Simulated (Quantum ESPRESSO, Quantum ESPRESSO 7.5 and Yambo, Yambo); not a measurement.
# A GW chain in Yambo: SnI2 (1T monolayer)

Aim: the G0W0 gap of SnI2 (1T monolayer) on PBE, step by step.

Calculated with Quantum ESPRESSO 7.5 and Yambo 5.3.0; PBE and many-body steps on it, plane waves.

Report form: the programs' logs are mostly left out.

## 1. The structure

The cell holds 3 atoms: 1 Sn and 2 I. Cell: a = 4.579 Å, b = 4.579 Å, c = 16.000 Å, α = 90.0°, β = 90.0°, γ = 120.0°. Vacuum lies along c.

The structure was relaxed with PBE. The runs that relaxed it are not among those shown. Spin-orbit coupling is left out unless a step names it.

## 2. Ground state

This step: Quantum ESPRESSO 7.5; DFT, PBE, plane waves, norm-conserving pseudopotentials.

The ground-state density comes first.

pw.in

```
&control
  calculation = 'scf'
  prefix = 'x'
  outdir = 'o'
  pseudo_dir = 'pseudo'
/
&system
  ibrav = 0
  nat = 3
  ntyp = 2
  ecutwfc = 84.0
  nbnd = 41
  force_symmorphic = .true.
/
&electrons
  conv_thr = 1e-10
  electron_maxstep = 80
  mixing_beta = 0.5
/
ATOMIC_SPECIES
  Sn 118.71 Sn.upf
  I 126.9 I.upf
CELL_PARAMETERS angstrom
  4.5785710150 0.0000000003 0.0000000000
  -2.2892855077 3.9651588119 0.0000000000
  0.0000000000 0.0000000000 16.0000000000
ATOMIC_POSITIONS crystal
  Sn 0.0000000000 0.0000000000 0.5000000000
  I 0.3333333333 0.6666666667 0.6153960263
  I 0.6666666667 0.3333333333 0.3846039737
K_POINTS automatic
  9 9 1 0 0 0
```

On the command line:

```sh
OMP_NUM_THREADS=1 mpirun -n 8 pw.x -nk 8 -in pw.in > pw.out
```

It took 56 s on 8 MPI ranks of Arm Neoverse V1, shared host; peak memory 2 GiB.

Numbers from this step:

- total energy: -23049.8725 eV
- gap: 2.051 eV
- k of the valence top: 0.1111, 0.1111, 0
- k of the conduction bottom: 0, 0, 0
- least direct gap: 2.441 eV

The gap is indirect, with the least direct gap 0.39 eV higher.

## 3. Empty states on the mesh, 6×6×1 mesh, 172 bands

The sums over transitions need many empty states on a uniform mesh; this step solves for them.

pw.in, as its differences from that of step 2:

```diff
@@ -1,3 +1,3 @@
 &control
-  calculation = 'scf'
+  calculation = 'nscf'
   prefix = 'x'
@@ -11,3 +11,3 @@
   ecutwfc = 84.0
-  nbnd = 41
+  nbnd = 172
   force_symmorphic = .true.
@@ -15,5 +15,6 @@
 &electrons
-  conv_thr = 1e-10
+  conv_thr = 1e-9
   electron_maxstep = 80
-  mixing_beta = 0.5
+  diago_full_acc = .true.
+  diago_thr_init = 5e-6
 /
@@ -31,2 +32,2 @@
 K_POINTS automatic
-  9 9 1 0 0 0
+  6 6 1 0 0 0
```

On the command line:

```sh
OMP_NUM_THREADS=1 mpirun -n 8 pw.x -nk 4 -in pw.in > pw.out
```

Wall time 94 s (8 MPI ranks); peak memory 2 GiB; 13 min of CPU time.

Numbers from this step:

```
gap                                                           : 2.079 eV
k of the valence top                                          : 0.1667, 0.1667, 0
k of the conduction bottom                                    : 0, 0, 0
least direct gap                                              : 2.441 eV
k points computed                                             : 7
lowest point of the top converged band, above the valence top : 34.80 eV
```

On this mesh the gap is 2.079 eV.

## 4. Conversion and set-up

This step: Yambo 5.3.0; conversion and set-up on PBE, plane waves, norm-conserving pseudopotentials.

The states are converted to the many-body program's format and the q mesh is built.

On the command line:

```sh
(cd o/x.save; p2y > p2y.log; mv SAVE ../..); yambo > setup.log
```

## 5. Screening and self-energy, 6×6×1 mesh, 172 bands, screening to 108.8 eV

Now the one-shot GW correction: screening in the RPA, then the self-energy of the levels asked for.

This step: G0W0 on PBE, plane waves, norm-conserving pseudopotentials.

gw1.in

```
HF_and_locXC
gw0
dyson
ppa
em1d
rim_cut
rim_w
RandQpts= 3000000
RandGvec= 100 RL
CUTGeo= "slab z"
RandGvecW= 9 RL
EXXRLvcs= 84 Ry
VXCRLvcs= 336 Ry
Chimod= "HARTREE"
% BndsRnXp
 1 | 172 |
%
NGsBlkXp= 8 Ry
% LongDrXp
 1 | 1 | 0 |
%
% GbndRnge
 1 | 172 |
%
DysSolver= "n"
ExtendOut
PPAPntXp= 27.21138 eV
% QPkrange
 5 | 5 | 35 | 38 |
 1 | 1 | 35 | 38 |
%
```

On the command line:

```sh
OMP_NUM_THREADS=2 mpirun -n 4 yambo -F gw1.in -J gw1 -C gw1 > gw1.log
```

This step gave:

| Property | Result |
| --- | --- |
| G0W0 gap on the points computed | 3.358 eV |
| starting gap on the mesh | 2.079 eV |
| k of the valence top | 0.1667, 0.1667, 0 |
| k of the conduction bottom | 0, 0, 0 |
| least direct G0W0 gap on the computed points | 3.780 eV |
| Z at the valence top | 0.7793 |
| Z at the conduction bottom | 0.7952 |

The gap on the mesh goes from 2.08 eV to 3.36 eV, a correction of +1.28 eV. The start differs from the 2.05 eV found before because the two sample other k points.

Limits: finite bands, cutoff and mesh; no spin-orbit coupling. v1 is the top filled band, c1 the lowest empty one. The levels before and after the correction (eV, zero at the valence-band top of each column):

```
           conduction bottom  valence top
Kohn-Sham               2.08         0.00
     G0W0               3.36         0.00
```

```
                        level  energy (eV)
Kohn-Sham                Γ v2       -0.941
Kohn-Sham                Γ v1       -0.363
Kohn-Sham                Γ c1        2.079
Kohn-Sham                Γ c2        2.946
Kohn-Sham  (0.167 0.167 0) v2       -1.063
Kohn-Sham  (0.167 0.167 0) v1        0.000
Kohn-Sham  (0.167 0.167 0) c1        3.034
Kohn-Sham  (0.167 0.167 0) c2        3.294
     G0W0                Γ v2       -1.111
     G0W0                Γ v1       -0.422
     G0W0                Γ c1        3.358
     G0W0                Γ c2        4.382
     G0W0  (0.167 0.167 0) v2       -1.293
     G0W0  (0.167 0.167 0) v1        0.000
     G0W0  (0.167 0.167 0) c1        4.467
     G0W0  (0.167 0.167 0) c2        4.750
```

## 6. Where the time went

Times are wall times on the hardware named with each run, good to a factor of about two.

```
                     step    time  memory (GiB)
             ground state    56 s             2
 empty states on the mesh    94 s           2.0
```

## 7. Outcome

```
PBE gap                              : 2.05 eV, indirect
G0W0 gap on the mesh                 : 3.36 eV
G0W0 gap over the zone (rigid shift) : 3.33 eV
GW settings                          : 6×6×1 mesh, 172 bands, screening to 108.8 eV, Godby-Needs plasmon pole
known limits                         : not at the basis limit; no spin-orbit coupling
```

In words: G0W0 moves the gap on the mesh from 2.08 eV to 3.36 eV (+1.28 eV), with Z of 0.78 and 0.80 at the edges. The mesh misses the band edges by 0.03 eV in all; a rigid shift gives 3.33 eV for the zone. Only 2 of the mesh's irreducible points were corrected, so a valley elsewhere could overtake. The dearest step here is «screening and self-energy». Bands and cutoff are finite, so the gap is not at the basis limit. The miss can reach some tenths of an eV and take either sign; the mesh is an error of its own. In the G0W0 run levels were corrected at 2 k points alone, so a gap called «on the mesh» is the least over those, and an edge elsewhere would be missed. The many-body steps are scalar-relativistic: spin-orbit coupling is not in them.

[Paths, hosts, dates, memory and timing lines, banners, echoed tables and standing remarks are left out of the program output.]

[Logs are printed without paths, hosts, clocks, repeated set-up lines and the standing remarks that a program may print on its own settings, such as how far it seeks lower states.]

[Runs of the session that timed out or met a known fault of the program may be left out.]

[Hosts, paths, dates, database ids (printed as entryN), source tags and the programs' standing remarks are cut or masked in the printed files.]
